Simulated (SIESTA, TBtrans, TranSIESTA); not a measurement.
# two W(110) faces with their outer planes 2.6 Å apart: electron transport, first of a series

Aim: the trend of the conductance over a series that starts from two W(110) faces with their outer planes 2.6 Å apart. The current runs along the third cell vector; the first and last atoms are layers of the leads.

Program: SIESTA 5.4.2, TranSIESTA 5.4.2 and TBtrans 5.4.2. Level of theory: PBE, numerical atomic orbitals (DZP), PseudoDojo norm-conserving files converted to PSML; Green functions with half-infinite leads, in the first sound run; inputs show where later runs differ. Results are calculated unless marked as measured.

### 1. The starting structure

The cell holds 12 atoms: 12 W. Its edges and angles: a = 3.180 Å, b = 2.754 Å, c = 27.335 Å, α = 90.0°, β = 90.0°, γ = 54.7°. Regions: left electrode layer, 4 atoms (4 W); scattering region, 4 atoms (4 W); right electrode layer, 4 atoms (4 W). The structure's axis is c.

As a file:

```xyz
12
Lattice="3.1800 0.0000 0.0000 1.5900 2.2486 0.0000 0.0000 0.0000 27.3346" Properties=species:S:1:pos:R:3 pbc="T T T"
W     0.0000    0.0000    1.1243
W     1.5900    0.0000    3.3729
W     0.0000    0.0000    5.6215
W     1.5900    0.0000    7.8701
W     0.0000    0.0000   10.1187
W     1.5900    0.0000   12.3673
W     0.0000    0.0000   14.9673
W     1.5900    0.0000   17.2159
W     0.0000    0.0000   19.4645
W     1.5900    0.0000   21.7131
W     0.0000    0.0000   23.9617
W     1.5900    0.0000   26.2103
```

### 2. Bulk run of the lead

The half-infinite leads enter through self-energies, which come from the Hamiltonian of one bulk principal layer. This run also gives the lead's Fermi level, to which the junction is matched.

Contents of ELEC.fdf:

```
SystemLabel ELEC
NumberOfAtoms 4
NumberOfSpecies 1
%block ChemicalSpeciesLabel
  1 74 W
%endblock ChemicalSpeciesLabel
LatticeConstant 1.0 Ang
%block LatticeVectors
  3.180000 0.000000 0.000000
  1.590000 2.248600 0.000000
  0.000000 0.000000 8.994398
%endblock LatticeVectors
AtomicCoordinatesFormat Ang
%block AtomicCoordinatesAndAtomicSpecies
  0.000000 0.000000 1.124300 1
  1.590000 0.000000 3.372899 1
  0.000000 0.000000 5.621499 1
  1.590000 0.000000 7.870098 1
%endblock AtomicCoordinatesAndAtomicSpecies
XC.Functional GGA
XC.Authors PBE
PAO.BasisSize DZP
PAO.EnergyShift 0.01 Ry
PAO.SplitNorm 0.15
Mesh.Cutoff 300 Ry
ElectronicTemperature 300 K
Spin non-polarized
MaxSCFIterations 200
SCF.MustConverge true
SCF.DM.Tolerance 0.0001
SCF.H.Tolerance 0.001 eV
SCF.Mixer.Method Pulay
SCF.Mixer.Weight 0.05
SCF.Mixer.History 10
WriteMullikenPop 1
%block kgrid.MonkhorstPack
  8 0 0 0.0
  0 10 0 0.0
  0 0 12 0.0
%endblock kgrid.MonkhorstPack
Diag.ParallelOverK true
TS.HS.Save true
TS.DE.Save true
```

Run with:

```
OMP_NUM_THREADS=1 mpirun -n 4 siesta ELEC.fdf > s0.lead.out
```

Output:

```text
[set-up: chosen lines alone; mixer, timer, moment and ruler lines and repeats of a warning are left out throughout]
                           *  WELCOME TO SIESTA  *
reinit: Reading from file ELEC.fdf
reinit: System Label: ELEC
Semicore shell(s) with  8 electrons included in the valence for W
%block PAO.Basis                 # Define Basis set
# WARNING: This information might be incomplete!
W                     5                    # Species label, number of l-shells
 n=5   0   1                         # n, l, Nzeta
   2.777
   1.000
 n=6   0   2                         # n, l, Nzeta
   6.681      4.937
   1.000      1.000
 n=5   1   1                         # n, l, Nzeta
   3.293
   1.000
 n=6   1   1                         # n, l, Nzeta
   6.681
   1.000
 n=5   2   2                         # n, l, Nzeta
   5.647      3.913
   1.000      1.000
%endblock PAO.Basis
siesta: System type = bulk
initatomlists: Number of atoms, orbitals, and projectors:      4    76   128
redata: Spin configuration                          = none
redata: Mesh Cutoff                                 =   300.0000 Ry
redata: Max. number of SCF Iter                     =      200
Total number of electrons:    56.000000
siesta: k-grid: Number of k-points = 529
Attempting to read DM from file... Failed...
InitMesh: MESH = 32 x 30 x 100 = 96000
InitMesh: Mesh cutoff (required, used) =   300.000   341.631 Ry
[...]
iscf     Eharris(eV)        E_KS(eV)     FreeEng(eV)     dDmax    Ef(eV) dHmax(eV)
   scf:    1    -8237.982420    -8250.434859    -8250.438228  1.041506 -1.909419  5.313383
   scf:    2    -8251.136119    -8250.788062    -8250.791536  0.023972 -1.983240  4.903679
   scf:    3    -8254.090936    -8252.830170    -8252.833898  0.247842 -2.882276  0.052252
   scf:    4    -8252.829742    -8252.830534    -8252.834325  0.009148 -2.847267  0.130502
   scf:    5    -8252.832022    -8252.831362    -8252.835215  0.010540 -2.875015  0.015555
   scf:    6    -8252.831310    -8252.831336    -8252.835197  0.000436 -2.874756  0.018043
   scf:    7    -8252.831463    -8252.831406    -8252.835239  0.001191 -2.878619  0.001763
mix: Pulay -- inversion failed, > SVD [rank/size] 4 / 6
   scf:    8    -8252.831403    -8252.831405    -8252.835239  0.000049 -2.878493  0.002332
   scf:    9    -8252.831405    -8252.831405    -8252.835239  0.000007 -2.878532  0.002208
   scf:   10    -8252.831405    -8252.831405    -8252.835239  0.000007 -2.878569  0.002087
   scf:   11    -8252.831405    -8252.831405    -8252.835239  0.000006 -2.878605  0.001971
   scf:   12    -8252.831407    -8252.831406    -8252.835239  0.000125 -2.879160  0.000201
   scf:   13    -8252.831406    -8252.831406    -8252.835239  0.000030 -2.879220  0.000003
SCF Convergence by DM+H criterion
max |DM_out - DM_in|         :     0.0000303540
max |H_out - H_in|      (eV) :     0.0000034802
SCF cycle converged after 13 iterations
[...]
siesta: E_KS(eV) =            -8252.8314
[...]
Max    0.000007    constrained
[...]
siesta: Final energy (eV):
siesta:  Band Struct. =   -1764.265918
siesta:       Kinetic =    2203.687691
siesta:       Hartree =     878.121535
siesta:         Edftu =       0.000000
siesta:       Eso     =       0.000000
siesta:    Ext. field =       0.000000
siesta:         Exch. =   -1679.838704
siesta:         Corr. =    -122.059941
siesta:     Bulk bias =       0.000000
siesta:   Exch.-corr. =   -1801.898645
siesta:  Ion-electron =   -4484.558258
siesta:       Ion-ion =   -5048.183729
siesta:       Ekinion =       0.000000
siesta: D3 dispersion =       0.000000
siesta:         Total =   -8252.831406
siesta:         Fermi =      -2.879220
[...]
WARNING: BASIS_ENTHALPY and BASIS_HARRIS_ENTHALPY files are deprecated. They will be removed in future releases.
[...]
Mulliken Atomic Populations:
Atom #   charge [q] valence [e]  Species
     1     0.000000   14.000000  W
     2    -0.000000   14.000000  W
     3     0.000000   14.000000  W
     4    -0.000000   14.000000  W
--------------------
 Total    -0.000000
[...]
Job completed
Job completed
```

It took 18 s on 4 MPI ranks of Intel Xeon Platinum 8375C at 2.90GHz (Ice Lake), shared host; peak memory 0.74 GiB.

This step gave:

```yaml
free_energy: -8252.8352 eV
fermi_energy: -2.879 eV
orbitals: 76
largest_coupling_past_the_next_principal_layer: 0 eV
```

SIESTA lists orbital radii in bohr. The longest on the lead's atoms, 6.68 bohr, is 3.54 Å, so two such orbitals overlap up to 7.07 Å; the nearest atoms of layers two apart are 11.35 Å apart. The projectors of the pseudopotentials let the Hamiltonian reach a little farther than the overlap.

A principal layer may touch only the next one. The stored Hamiltonian has no element past the next layer.

### 3. The junction at zero bias, case gap 2.6 Å

This step: PBE, numerical atomic orbitals (DZP), PseudoDojo norm-conserving files converted to PSML; open system by non-equilibrium Green functions (TranSIESTA 5.4.2).

Now the junction itself. A periodic cycle gives a start, then the density is found from Green functions with open boundaries, summed on a complex contour that starts below the deepest valence shell.

Contents of DEV.fdf:

```
SystemLabel DEV
NumberOfAtoms 12
NumberOfSpecies 1
%block ChemicalSpeciesLabel
  1 74 W
%endblock ChemicalSpeciesLabel
LatticeConstant 1.0 Ang
%block LatticeVectors
  3.180000 0.000000 0.000000
  1.590000 2.248600 0.000000
  0.000000 0.000000 27.334595
%endblock LatticeVectors
AtomicCoordinatesFormat Ang
%block AtomicCoordinatesAndAtomicSpecies
  0.000000 0.000000 1.124300 1
  1.590000 0.000000 3.372899 1
  0.000000 0.000000 5.621499 1
  1.590000 0.000000 7.870098 1
  0.000000 0.000000 10.118698 1
  1.590000 0.000000 12.367298 1
  0.000000 0.000000 14.967298 1
  1.590000 0.000000 17.215897 1
  0.000000 0.000000 19.464497 1
  1.590000 0.000000 21.713096 1
  0.000000 0.000000 23.961696 1
  1.590000 0.000000 26.210295 1
%endblock AtomicCoordinatesAndAtomicSpecies
XC.Functional GGA
XC.Authors PBE
PAO.BasisSize DZP
PAO.EnergyShift 0.01 Ry
PAO.SplitNorm 0.15
Mesh.Cutoff 300 Ry
ElectronicTemperature 300 K
Spin non-polarized
MaxSCFIterations 200
SCF.MustConverge true
SCF.DM.Tolerance 0.002
SCF.H.Tolerance 0.03 eV
TS.SCF.DM.Tolerance 0.0001
TS.SCF.H.Tolerance 2.205e-04 Ry
SCF.Mixer.Method Pulay
SCF.Mixer.Weight 0.05
SCF.Mixer.History 10
WriteMullikenPop 1
%block kgrid.MonkhorstPack
  8 0 0 0.0
  0 10 0 0.0
  0 0 2 0.0
%endblock kgrid.MonkhorstPack
%block TS.Elecs
  Left
  Right
%endblock TS.Elecs
%block TS.Elec.Left
  HS ELEC.TSHS
  DM-init bulk
  chemical-potential Left
  semi-inf-direction -A3
  electrode-position 1
  bulk true
  Eta 0.0001 eV
  Out-of-core true
  tbt.Out-of-core false
%endblock TS.Elec.Left
%block TS.Elec.Right
  HS ELEC.TSHS
  DM-init bulk
  chemical-potential Right
  semi-inf-direction +A3
  electrode-position end -1
  bulk true
  Eta 0.0001 eV
  Out-of-core true
  tbt.Out-of-core false
%endblock TS.Elec.Right
%block TS.ChemPots
  Left
  Right
%endblock TS.ChemPots
%block TS.ChemPot.Left
  mu V/2
  contour.eq
    begin
      C-Left
      T-Left
    end
%endblock TS.ChemPot.Left
%block TS.Contour.C-Left
  part circle
  from -100.0 eV + V/2 to -10 kT + V/2
  points 40
  method g-legendre
%endblock TS.Contour.C-Left
%block TS.Contour.T-Left
  part tail
  from prev to inf
  points 10
  method g-fermi
%endblock TS.Contour.T-Left
%block TS.ChemPot.Right
  mu -V/2
  contour.eq
    begin
      C-Right
      T-Right
    end
%endblock TS.ChemPot.Right
%block TS.Contour.C-Right
  part circle
  from -100.0 eV - V/2 to -10 kT - V/2
  points 40
  method g-legendre
%endblock TS.Contour.C-Right
%block TS.Contour.T-Right
  part tail
  from prev to inf
  points 10
  method g-fermi
%endblock TS.Contour.T-Right
TS.Elecs.Neglect.Principal true
TS.Contours.Eq.Pole 2.5 eV
%block TS.Contours.nEq
  neq
%endblock TS.Contours.nEq
%block TS.Contour.nEq.neq
  part line
  from -|V|/2 - 5 kT to |V|/2 + 5 kT
  delta 0.02 eV
  method mid-rule
%endblock TS.Contour.nEq.neq
Diag.ParallelOverK true
SaveElectrostaticPotential true
DM.UseSaveDM true
SolutionMethod transiesta
TS.Voltage 0 eV
TS.SCF.dQ.Converge false
TS.Contours.nEq.Eta 0.005 eV
```

Run with:

```
OMP_NUM_THREADS=1 mpirun -n 4 siesta DEV.fdf > s0.scf0.out
```

Output:

```text
[set-up: chosen lines alone; mixer, timer, moment and ruler lines and repeats of a warning are left out throughout]
                           *  WELCOME TO SIESTA  *
reinit: Reading from file DEV.fdf
reinit: System Label: DEV
Semicore shell(s) with  8 electrons included in the valence for W
# WARNING: This information might be incomplete!
siesta: System type = bulk
initatomlists: Number of atoms, orbitals, and projectors:     12   228   384
redata: Spin configuration                          = none
redata: Mesh Cutoff                                 =   300.0000 Ry
redata: Max. number of SCF Iter                     =      200
Total number of electrons:   168.000000
siesta: k-grid: Number of k-points = 93
Electrode: Left has very few k-points in the semi-infinite direction, at least 20 is recommended.
ts: Voltage                                         =    0.0000 Volts
ts: Electronic temperature                          =  300.000000 K
ts: Solution method                                 =    BTD
ts:           >> Electrodes <<
ts: >> Left
ts:   Semi-infinite direction for electrode         = negative wrt. E3
ts:   Chemical shift                                =    0.000000 eV
ts:   Electronic temperature                        =  300.000000 K
ts:   Bulk H, S in electrode region                 =    T
ts: >> Right
ts:   Semi-infinite direction for electrode         = positive wrt. E3
ts:   Chemical shift                                =    0.000000 eV
ts:   Electronic temperature                        =  300.000000 K
ts:   Bulk H, S in electrode region                 =    T
ts:            >> Residual contour <<
ts:    Number of poles                              =   16
ts:          >> Equilibrium contour <<
 Left principal cell is perfect!
 Right principal cell is perfect!
Attempting to read DM, EDM from TSDE file... Failed...
Attempting to read DM from file... Failed...
transiesta: Initialization run using siesta
InitMesh: MESH = 32 x 30 x 300 = 288000
InitMesh: Mesh cutoff (required, used) =   300.000   332.904 Ry
[...]
iscf     Eharris(eV)        E_KS(eV)     FreeEng(eV)     dDmax    Ef(eV) dHmax(eV)
   scf:    1   -24716.580371   -24750.664365   -24750.673953  1.042277 -1.900449  6.747190
   scf:    2   -24752.649428   -24751.715730   -24751.726156  0.028887 -2.019868 10.562732
   scf:    3   -24749.666566   -24750.801932   -24750.812677  0.021178 -1.914879 18.591795
   scf:    4   -24762.381455   -24758.006459   -24758.017995  0.245318 -3.611937  1.869764
   scf:    5   -24758.121382   -24758.078213   -24758.089990  0.022580 -3.763181  0.570091
   scf:    6   -24758.080418   -24758.084315   -24758.096214  0.007836 -3.792093  0.903800
   scf:    7   -24757.919849   -24758.040015   -24758.051731  0.007828 -3.839713  3.653143
   scf:    8   -24758.112734   -24758.087040   -24758.098865  0.003857 -3.819457  1.291049
   scf:    9   -24758.094931   -24758.091458   -24758.103314  0.001016 -3.815538  0.826276
   scf:   10   -24758.087636   -24758.093743   -24758.105713  0.003230 -3.806161  0.584158
   scf:   11   -24758.089768   -24758.093888   -24758.105805  0.004472 -3.829749  0.186142
   scf:   12   -24757.997809   -24758.061352   -24758.073210  0.005199 -3.838812  3.043019
   scf:   13   -24758.104150   -24758.094609   -24758.106557  0.002728 -3.830488  0.498997
   scf:   14   -24758.095577   -24758.095517   -24758.107483  0.000537 -3.829532  0.014487
SCF Convergence by DM+H criterion
max |DM_out - DM_in|         :     0.0005371385
max |H_out - H_in|      (eV) :     0.0144873740
SCF cycle converged after 14 iterations
[...]
*  WELCOME TO TRANSIESTA  *
[...]
transiesta: Initializing bulk DM in electrodes.
[...]
transiesta: Charge distribution, target =    168.00000
Total charge                  [Q]  :    167.98922
Device                        [D]  :     54.82103
Left                          [E1] :    54.82143
Left                 / device [C1] :     1.17338
Right                         [E2] :    54.82143
Right                / device [C2] :     1.17338
Other                         [O]  :      1.17857
Excess charge                [dQ]  : -1.07794E-02
ts-q:         D        E1        C1        E2        C2         dQ
ts-q:    54.766    54.821     1.135    54.821     1.138 -0.140E+00
[...]
iscf     Eharris(eV)        E_KS(eV)     FreeEng(eV)     dDmax    Ef(eV) dHmax(eV)
ts-scf:    1   -31872.832744   -31875.816658   -31875.816658  0.013360 -3.829532  4.665125
ts-q:    55.927    54.821     1.331    54.821     1.328  0.141E+01
ts-scf:    2   -31841.242242   -31886.577724   -31886.577724  0.354141 -3.829532 49.192904
ts-q:    54.875    54.821     1.225    54.821     1.206  0.127E+00
ts-scf:    3   -31866.326233   -31880.886141   -31880.886141  0.316478 -3.829532  4.815083
ts-q:    54.863    54.821     1.198    54.821     1.211  0.934E-01
ts-scf:    4   -31879.485971   -31880.209950   -31880.209950  0.014560 -3.829532  3.439468
ts-q:    54.847    54.821     1.191    54.821     1.189  0.482E-01
ts-scf:    5   -31878.356589   -31879.299226   -31879.299226  0.010664 -3.829532  1.559467
ts-q:    54.805    54.821     1.158    54.821     1.161 -0.544E-01
ts-scf:    6   -31875.328482   -31877.446571   -31877.446571  0.013672 -3.829532  1.814545
ts-q:    54.823    54.821     1.174    54.821     1.174 -0.670E-02
ts-scf:    7   -31879.310823   -31878.361111   -31878.361111  0.006147 -3.829532  0.233682
ts-q:    54.821    54.821     1.172    54.821     1.174 -0.126E-01
ts-scf:    8   -31878.290330   -31878.329393   -31878.329393  0.001173 -3.829532  0.510672
ts-q:    54.818    54.821     1.170    54.821     1.171 -0.195E-01
ts-scf:    9   -31878.116684   -31878.227682   -31878.227682  0.001126 -3.829532  0.619625
ts-q:    54.820    54.821     1.172    54.821     1.173 -0.133E-01
ts-scf:   10   -31878.394139   -31878.307436   -31878.307436  0.001141 -3.829532  0.493024
ts-q:    54.822    54.821     1.174    54.821     1.174 -0.874E-02
ts-scf:   11   -31878.424426   -31878.363589   -31878.363589  0.001028 -3.829532  0.284785
ts-q:    54.827    54.821     1.178    54.821     1.178  0.382E-02
ts-scf:   12   -31878.803886   -31878.578784   -31878.578784  0.001688 -3.829532  0.115539
ts-q:    54.826    54.821     1.176    54.821     1.177  0.260E-03
ts-scf:   13   -31878.462677   -31878.522438   -31878.522438  0.000493 -3.829532  0.021684
ts-q:    54.826    54.821     1.177    54.821     1.177  0.184E-03
ts-scf:   14   -31878.522542   -31878.522530   -31878.522530  0.000151 -3.829532  0.011432
ts-q:    54.826    54.821     1.177    54.821     1.177  0.526E-03
ts-scf:   15   -31878.536258   -31878.529235   -31878.529235  0.000058 -3.829532  0.004549
ts-q:    54.826    54.821     1.177    54.821     1.177  0.398E-03
ts-scf:   16   -31878.524364   -31878.526860   -31878.526860  0.000032 -3.829532  0.000184
SCF Convergence by DM+H criterion
max |DM_out - DM_in|         :     0.0000317041
max |H_out - H_in|      (eV) :     0.0001836815
     Q(TS) - Q(dev)          :     0.0003976527
SCF cycle converged after 16 iterations
[...]
siesta: E_KS(eV) =           -24758.1405
[...]
Max    1.787670    constrained
[...]
Max    1.787670    constrained
[...]
transiesta: Charge distribution, target =    168.00000
Total charge                  [Q]  :    168.00040
Device                        [D]  :     54.82576
Left                          [E1] :    54.82143
Left                 / device [C1] :     1.17660
Right                         [E2] :    54.82143
Right                / device [C2] :     1.17660
Other                         [O]  :      1.17857
Excess charge                [dQ]  :  3.97653E-04
[...]
siesta: Final energy (eV):
siesta:  Band Struct. =   -5449.427291
siesta:       Kinetic =    6604.865718
siesta:       Hartree =    2636.214967
siesta:         Edftu =       0.000000
siesta:       Eso     =       0.000000
siesta:    Ext. field =       0.000000
siesta:         Exch. =   -5037.412984
siesta:         Corr. =    -365.816062
siesta:     Bulk bias =       0.000000
siesta:   Exch.-corr. =   -5403.229045
siesta:  Ion-electron =  -13611.018520
siesta:       Ion-ion =  -14984.973595
siesta:       Ekinion =       0.000000
siesta: D3 dispersion =       0.000000
siesta:         Total =  -24758.140475
ts:         E-dN  =       0.000000
ts:     Band Stru =   -1831.081850
ts:       Kinetic =    2211.362327
ts:      Ion-elec =  -16337.901514
ts:         Total =  -31878.526860
siesta:         Fermi =      -3.829532
siesta: Atomic forces (eV/Ang):
siesta:      1   -0.000000    0.000000    0.001910
siesta:      2    0.000000   -0.000000    0.000009
siesta:      3   -0.000001   -0.000000    0.032744
siesta:      4   -0.000000   -0.000002   -0.283311
siesta:      5    0.000002    0.000002    0.133431
siesta:      6   -0.000000    0.000000    1.787670
siesta:      7   -0.000000    0.000000   -1.787660
siesta:      8    0.000002    0.000002   -0.133437
siesta:      9   -0.000000   -0.000002    0.283337
siesta:     10   -0.000001   -0.000000   -0.032755
siesta:     11    0.000000   -0.000000   -0.000017
siesta:     12   -0.000000    0.000000   -0.001919
siesta: ----------------------------------------
siesta:    Tot   -0.000000    0.000000    0.000002
[...]
WARNING: BASIS_ENTHALPY and BASIS_HARRIS_ENTHALPY files are deprecated. They will be removed in future releases.
[...]
Mulliken Atomic Populations:
Atom #   charge [q] valence [e]  Species
     1     0.000000   14.000000  W
     2    -0.000000   14.000000  W
     3    -0.000036   14.000036  W
     4     0.001020   13.998980  W
     5    -0.011531   14.011531  W
     6     0.010348   13.989652  W
     7     0.010349   13.989651  W
     8    -0.011531   14.011531  W
     9     0.001021   13.998979  W
    10    -0.000036   14.000036  W
    11     0.000000   14.000000  W
    12    -0.000000   14.000000  W
--------------------
 Total    -0.000398
[...]
Job completed
Job completed
```

Elapsed: 91 s, on 4 MPI ranks; peak memory 0.98 GiB.

Numbers from this step:

* orbitals: 228
* excess charge of the open region: 3.98e-4 e

The open region is not held to a fixed charge; it ends 4.0e-4 electron over neutrality, which is small. The largest force on an atom between the electrode layers and over 3 Å from them is 1.8 eV/Å, so this geometry lies well off its minimum at this level.

(Part 1 of 4 ends here.)

[Logs are printed without paths, hosts, clocks, repeated set-up lines and the standing remarks that a program may print on its own settings, such as how far it seeks lower states.]

[Hosts, paths, dates, database ids (printed as entryN), source tags and the programs' standing remarks are cut or masked in the printed files.]

[The hand estimate by Mott's formula is printed only where it lies within 25 % of the full integral.]
